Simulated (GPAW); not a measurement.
# one Ti atom in a Mo chain: current against bias, fitted and tested on a withheld row

System: one Ti atom in a Mo chain, 14 Mo and 1 Ti in the cell. Cell as run: a = 9.000, b = 9.000, c = 33.688 Å, angles 90.0, 90.0, 90.0°, 15 atoms. From the study “Conductance along a series: segments of Ti in a Mo chain”.

Method: GPAW LCAO, PAW setups; Landauer transmission from Green's functions with principal layers (ASE), zero bias; GPAW LCAO, PAW setups; Landauer transmission from Green's functions with principal layers (ASE), zero bias (GPAW 26.7.0). Settings shared by all rows: foreign atoms 1, DZP basis, LDA, grid spacing 0.2 Å, smearing width 0.1 eV, energies (-2, 2, 0.05) eV, broadening 0.0001 eV, 10 k-points along the leads, period 11.25 Å, temperature 200 K. The geometry was built from estimated bond lengths and not relaxed, so the numbers describe this model structure. The run had no spin polarisation, so a magnetic state, which chains and small molecules with open shells often have, wasn't tested. The currents use the zero-bias T(E) throughout, which holds only while the bias is small against the distance to the nearest feature.

Current through one cell, from the zero-bias transmission. not self-consistent under bias; the bias window is split evenly.

Computed values, one withheld:

```csv
bias (V),current (μA)
0.1,36.2
0.2,72.4
0.5,179.6
1,?
1.5,522.1
2,681.0
```

What current should the row at bias = 1 V hold? Fit a suitable law to the other rows.

**Law.** With a transmission fixed at zero bias and a window split evenly, the current is odd in the bias: the first term is the conductance and the next ones follow the change of the transmission across the window. In symbols, I = c1 V + c3 V³ + c5 V⁵, with current in μA.

**Fit.** Least squares on 5 rows gives c1 = 361.097, c3 = -6.6232 and c5 = 0.36855.

```csv
bias (V),computed,fit,computed − fit
0.1,36.2,36.10,0.10
0.2,72.4,72.17,0.23
0.5,179.6,179.73,-0.13
1.5,522.1,522.09,0.01
2,681.0,681.00,0.00
```

In this fit the linear term is a conductance of 4.66 G₀ (G₀ = 77.48 μS).

**Prediction.** At bias = 1 V the law predicts 354.84 μA. The computed value is 353.7 μA, 1.14 below the prediction (0.3 % of it). The row lies between fitted rows, so this is an interpolation. The miss is 9 times the rms residual of the fit, 0.13.

Run time: 5.4 min on 1 thread of Arm Neoverse V1, shared host (GPAW, transmission, LDA, LCAO, TiMo14, 15 atoms, k-mesh 1×1×3, basis dzp, transverse mesh 1×1).

[Logs are printed without paths, hosts, clocks, repeated set-up lines and the standing remarks that a program may print on its own settings, such as how far it seeks lower states.]

[Hosts, paths, dates, database ids (printed as entryN), source tags and the programs' standing remarks are cut or masked in the printed files.]
